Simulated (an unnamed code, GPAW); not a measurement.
# A Ru chain with CO on top of one atom: transmission at several levels, part 2 of 2

How well does a Ru chain with CO on top of one atom conduct at low bias, and how far do basis and functional move the answer?

GPAW 26.7.0 and the unnamed code; GPAW LCAO, PAW setups; Landauer transmission from Green's functions with principal layers (ASE), zero bias.

So far, transmission at the Fermi level (one spin): step 3 (double-zeta polarised basis, PBE, GPAW) 3.98; step 4 (basis szp(dzp), PBE, GPAW) 3.92; step 5 (basis sz(dzp), PBE, GPAW) 3.89; step 6 (LDA) 4.01.

## 9. Potential alignment off, grid spacing 0.16, smearing 0.3

Without the shift, lead and junction are matched by their Fermi levels alone. The real-space grid carries density and potential; a coarse one breaks translation symmetry along the lead and scatters electrons that should pass. Smearing helps the SCF of a metal converge, but it blurs occupations at band edges near the Fermi level.

This step: GPAW LCAO, PAW setups; Landauer transmission from Green's functions with principal layers (ASE), zero bias (GPAW 26.7.0).

The input, run.py:

```python
import json
import numpy as np
from ase import Atoms
from ase.transport.calculators import TransportCalculator
from gpaw import GPAW, FermiDirac
from gpaw.lcao.tools import get_lcao_hamiltonian
from scipy.linalg import eigh

# The junction with lead layers at both ends, along the third cell vector
device = Atoms(
    ['Ru', 'Ru', 'Ru', 'Ru', 'Ru', 'Ru', 'Ru', 'Ru', 'C', 'O', 'Ru', 'Ru', 'Ru', 'Ru', 'Ru', 'Ru', 'Ru'],
    positions=[
        [4.50000, 4.50000, 1.12500],
        [4.50000, 4.50000, 3.37500],
        [4.50000, 4.50000, 5.62500],
        [4.50000, 4.50000, 7.87500],
        [4.50000, 4.50000, 10.12500],
        [4.50000, 4.50000, 12.37500],
        [4.50000, 4.50000, 14.62500],
        [4.50000, 4.50000, 16.87500],
        [6.13350, 4.50000, 16.87500],
        [7.29350, 4.50000, 16.87500],
        [4.50000, 4.50000, 19.12500],
        [4.50000, 4.50000, 21.37500],
        [4.50000, 4.50000, 23.62500],
        [4.50000, 4.50000, 25.87500],
        [4.50000, 4.50000, 28.12500],
        [4.50000, 4.50000, 30.37500],
        [4.50000, 4.50000, 32.62500]],
    cell=[[9.0, 0.0, 0.0], [0.0, 9.0, 0.0], [0.0, 0.0, 33.75]],
    pbc=True)

# One principal layer of the lead: the first 5 atoms of the device
lead = Atoms(
    ['Ru', 'Ru', 'Ru', 'Ru', 'Ru'],
    positions=[
        [4.50000, 4.50000, 1.12500],
        [4.50000, 4.50000, 3.37500],
        [4.50000, 4.50000, 5.62500],
        [4.50000, 4.50000, 7.87500],
        [4.50000, 4.50000, 10.12500]],
    cell=[[9.0, 0.0, 0.0], [0.0, 9.0, 0.0], [0.0, 0.0, 11.25]],
    pbc=True)

settings = dict(mode='lcao', basis='dzp', xc='PBE', h=0.16,
                occupations=FermiDirac(0.3), maxiter=250,
                mixer=dict(beta=0.1, nmaxold=8, weight=100.0),
                convergence=dict(density=0.0001))
energies = np.arange(-2, 2 + 1e-9, 0.05)
eta = 0.0001
n1, n2 = 1, 1
# k and -k transmit alike, so half of the mesh across the current serves
mesh = [(i, j) for i in range(n1) for j in range(n2) if (i, j) <= (-i % n1, -j % n2)]
weights = np.array([1 if (i, j) == (-i % n1, -j % n2) else 2 for i, j in mesh]) / (n1 * n2)

# [... helper functions left out ...]
fermi_lead = ground_state(lead, (1, 1, 10), 'lead.txt')
fermi_device = ground_state(device, (1, 1, 3), 'device.txt')
# [... loop over the mesh left out, but for ...]
        # Lead and device are aligned by their Fermi levels alone
        shift = 0.0
# [...]
kT = 8.617333e-5 * 300
bias = [0.1, 0.2, 0.5, 1.0, 1.5, 2.0]
# [... integrals and printing left out ...]
```

On the command line:

```console
OMP_NUM_THREADS=1 OPENBLAS_NUM_THREADS=2 python run.py
```

What it wrote:

```text
basis functions: device 461, principal layer 145
Fermi level: lead -3.3757 eV, device -3.3256 eV; lead shifted by 0.0000 eV
largest coupling past the next layer 2.00e-05 eV, largest misfit of the first layer 0.010 eV
  E-E_F (eV)   T (one spin)  [channel counts left out]
    -2.000    2.7884e+00
    -1.950    2.7920e+00
    -1.900    2.7956e+00
    -1.850    2.7992e+00
    -1.800    2.8030e+00
    -1.750    2.8069e+00
    -1.700    2.8109e+00
    -1.650    2.8152e+00
    -1.600    2.8198e+00
    -1.550    2.8249e+00
    -1.500    2.8309e+00
    -1.450    2.8392e+00
    -1.400    2.8613e+00
    -1.350    2.8181e+00
    -1.300    3.9080e+00
    -1.250    3.1868e+00
[...]
1.650    2.7106e+00
     1.700    2.6839e+00
     1.750    2.6626e+00
     1.800    2.6433e+00
     1.850    2.6242e+00
     1.900    2.6038e+00
     1.950    2.5794e+00
     2.000    2.5439e+00
conductance at 300 K: 3.8313 G0 a cell; thermopower 1.039 uV/K
current from the zero-bias T(E) at 0.1 V: 29.677 uA
current from the zero-bias T(E) at 0.2 V: 59.3 uA
current from the zero-bias T(E) at 0.5 V: 147.03 uA
current from the zero-bias T(E) at 1.0 V: 288.77 uA
current from the zero-bias T(E) at 1.5 V: 426.34 uA
current from the zero-bias T(E) at 2.0 V: 559.36 uA
```

The run finished with changed settings (align = false, h = 0.16 and width = 0.3); it serves as a test.

The two runs compared:

```tsv
quantity	this run	sound run	difference
conductance (G₀)	3.8313	3.9650	-0.134
largest coupling past the next principal layer (eV)	2.002e-5	2.002e-5	-4.3e-9
largest misfit of the first principal layer (eV)	0.0095549	0.021116	-0.0116
shift that aligns the lead (eV)	0	0.0031434	-0.00314
transmission at the Fermi level (one spin)	3.8338	3.9766	-0.143
```

## 10. Smearing 0.025, basis szp(dzp): width = 0.025 and basis = "szp(dzp)"

Smearing helps the SCF of a metal converge, but it blurs occupations at band edges near the Fermi level. A smaller basis is cheaper in every inversion.

Edit run.py of step 9 so:

```diff
@@ -44,4 +44,4 @@
 
-settings = dict(mode='lcao', basis='dzp', xc='PBE', h=0.16,
-                occupations=FermiDirac(0.3), maxiter=250,
+settings = dict(mode='lcao', basis='szp(dzp)', xc='PBE', h=0.18,
+                occupations=FermiDirac(0.025), maxiter=250,
                 mixer=dict(beta=0.1, nmaxold=8, weight=100.0),
@@ -59,4 +59,4 @@
 # [... loop over the mesh left out, but for ...]
-        # Lead and device are aligned by their Fermi levels alone
-        shift = 0.0
+        # Shift the lead onto the potential of the device's first layer
+        shift = ((H[:, 0, 0] - H0[:, 0, 0]) / S0[0, 0]).real.mean()
 # [...]
```

What it wrote:

```text
basis functions: device 258, principal layer 80
Fermi level: lead -3.4636 eV, device -3.4200 eV; lead shifted by 0.0140 eV
largest coupling past the next layer 2.01e-05 eV, largest misfit of the first layer 0.049 eV
  E-E_F (eV)   T (one spin)  [channel counts left out]
    -2.000    2.6863e+00
    -1.950    2.6918e+00
    -1.900    2.6969e+00
    -1.850    2.7018e+00
    -1.800    2.7065e+00
    -1.750    2.7110e+00
    -1.700    2.7155e+00
    -1.650    2.7201e+00
    -1.600    2.7250e+00
    -1.550    2.7306e+00
    -1.500    2.7371e+00
    -1.450    2.7455e+00
    -1.400    2.7576e+00
    -1.350    2.7805e+00
    -1.300    2.8887e+00
    -1.250    2.6663e+00
[...]
1.650    2.6103e+00
     1.700    2.5819e+00
     1.750    2.5547e+00
     1.800    2.5257e+00
     1.850    2.4920e+00
     1.900    2.4488e+00
     1.950    2.3859e+00
     2.000    2.2750e+00
conductance at 300 K: 4.0332 G0 a cell; thermopower -0.4953 uV/K
current from the zero-bias T(E) at 0.1 V: 31.119 uA
current from the zero-bias T(E) at 0.2 V: 61.601 uA
current from the zero-bias T(E) at 0.5 V: 148.31 uA
current from the zero-bias T(E) at 1.0 V: 283.31 uA
current from the zero-bias T(E) at 1.5 V: 413.18 uA
current from the zero-bias T(E) at 2.0 V: 536.04 uA
```

Numbers from this step:

| Item | Value |
| --- | --- |
| conductance | 4.033 G₀ |
| largest coupling past the next principal layer | 2.01e-5 eV |
| largest misfit of the first principal layer | 0.04852 eV |
| shift that aligns the lead | 0.01398 eV |
| basis functions of the junction | 258 |
| basis functions of a principal layer | 80 |
| transmission at the Fermi level (one spin) | 4.105 |

One spin. Transmission, zone mean against energy, zero at the Fermi level:

energy (eV), transmission, zone mean and a bar from the least value:
```
    -2.00       2.69 #######
    -1.90       2.70 #######
    -1.80       2.71 #######
    -1.70       2.72 #######
    -1.55       2.73 #######
    -1.45       2.75 ########
    -1.35       2.78 ########
    -1.30       2.89 ##########
    -1.25       2.67 ######
    -1.15       3.66 #######################
    -1.05       3.22 ################
    -0.90       3.25 ################
    -0.80       3.36 ##################
    -0.70       3.48 ####################
    -0.60       3.55 #####################
    -0.50       3.57 #####################
    -0.40       3.59 ######################
    -0.25       3.72 ########################
    -0.15       3.79 #########################
    -0.05       3.98 ############################
     0.00       4.10 ##############################
     0.05       4.05 #############################
     0.15       3.77 #########################
     0.25       3.45 ###################
     0.40       3.31 #################
     0.50       3.25 ################
     0.60       3.20 ###############
     0.70       3.15 ##############
     0.80       3.09 #############
     0.90       3.04 ############
     1.05       2.95 ###########
     1.15       2.90 ##########
     1.25       2.86 ##########
     1.35       2.82 #########
     1.45       2.76 ########
     1.55       2.66 ######
     1.70       2.58 #####
     1.80       2.53 ####
     1.90       2.45 ###
     2.00       2.28
```

Not self-consistent under bias; the bias window is split evenly. Table of current through one cell, from the zero-bias transmission by bias:

```tsv
bias (V)	current through one cell, from the zero-bias transmission (mA)
0.100	0.0311
0.200	0.0616
0.500	0.148
1.000	0.283
1.500	0.413
2.000	0.536
```

Transmission of the three most open eigenchannels against energy, zero at the Fermi level:

```tsv
energy (eV)	channel 1	channel 2	channel 3
-2.00	0.990	0.978	0.717
-1.85	0.989	0.979	0.732
-1.70	0.989	0.979	0.747
-1.60	0.988	0.979	0.757
-1.45	0.987	0.978	0.780
-1.30	0.983	0.979	0.927
-1.15	0.987	0.980	0.901
-1.05	0.986	0.982	0.800
-0.90	0.986	0.986	0.817
-0.75	0.989	0.988	0.824
-0.60	0.992	0.988	0.837
-0.50	0.994	0.988	0.844
-0.35	0.995	0.989	0.847
-0.20	0.996	0.991	0.850
-0.05	0.997	0.992	0.855
0.00	0.997	0.992	0.862
0.05	0.997	0.992	0.875
0.20	0.997	0.991	0.858
0.35	0.998	0.989	0.845
0.50	0.998	0.989	0.830
0.60	0.999	0.990	0.817
0.75	0.999	0.991	0.795
0.90	0.999	0.992	0.770
1.05	0.999	0.992	0.747
1.15	0.999	0.992	0.733
1.30	0.999	0.992	0.714
1.45	0.998	0.992	0.694
1.60	0.998	0.986	0.661
1.70	0.998	0.953	0.631
1.85	0.997	0.947	0.548
2.00	0.990	0.979	0.307
```

The conductance, 4.03 G₀, lies 1.7 % above that of the dzp run.

## 11. Outcome

- conductance: 3.97 G₀
- transmission at the Fermi level, mean of the spins: 3.98

What this shows: In the dzp basis the junction conducts 3.97 G₀ at 300 K, with T = 3.98 a spin at the Fermi level; the sz basis reaches that conductance within 10 %. At the Fermi level the three most open eigenchannels pass 1.00, 1.00 and 0.89. Measured against the first run (dzp), the nearest curve is that of dzp-LDA (r.m.s. 0.13) and the farthest that of sz (0.20). The geometry was built from estimated bond lengths and not relaxed, so the numbers describe this model structure. The run had no spin polarisation, so a magnetic state, which chains and small molecules with open shells often have, wasn't tested. An evenly spaced straight chain is an idealisation: free chains tend to dimerise, zigzag or, where a band edge lies near the Fermi level, turn magnetic. The currents use the zero-bias T(E) throughout, which holds only while the bias is small against the distance to the nearest feature. The thermopower isn't quoted: it samples T(E) farther from the Fermi level than the conductance does, and the energy grid wasn't tested for it.

[Logs are printed without paths, hosts, clocks, repeated set-up lines and the standing remarks that a program may print on its own settings, such as how far it seeks lower states.]

[Hosts, paths, dates, database ids (printed as entryN), source tags and the programs' standing remarks are cut or masked in the printed files.]
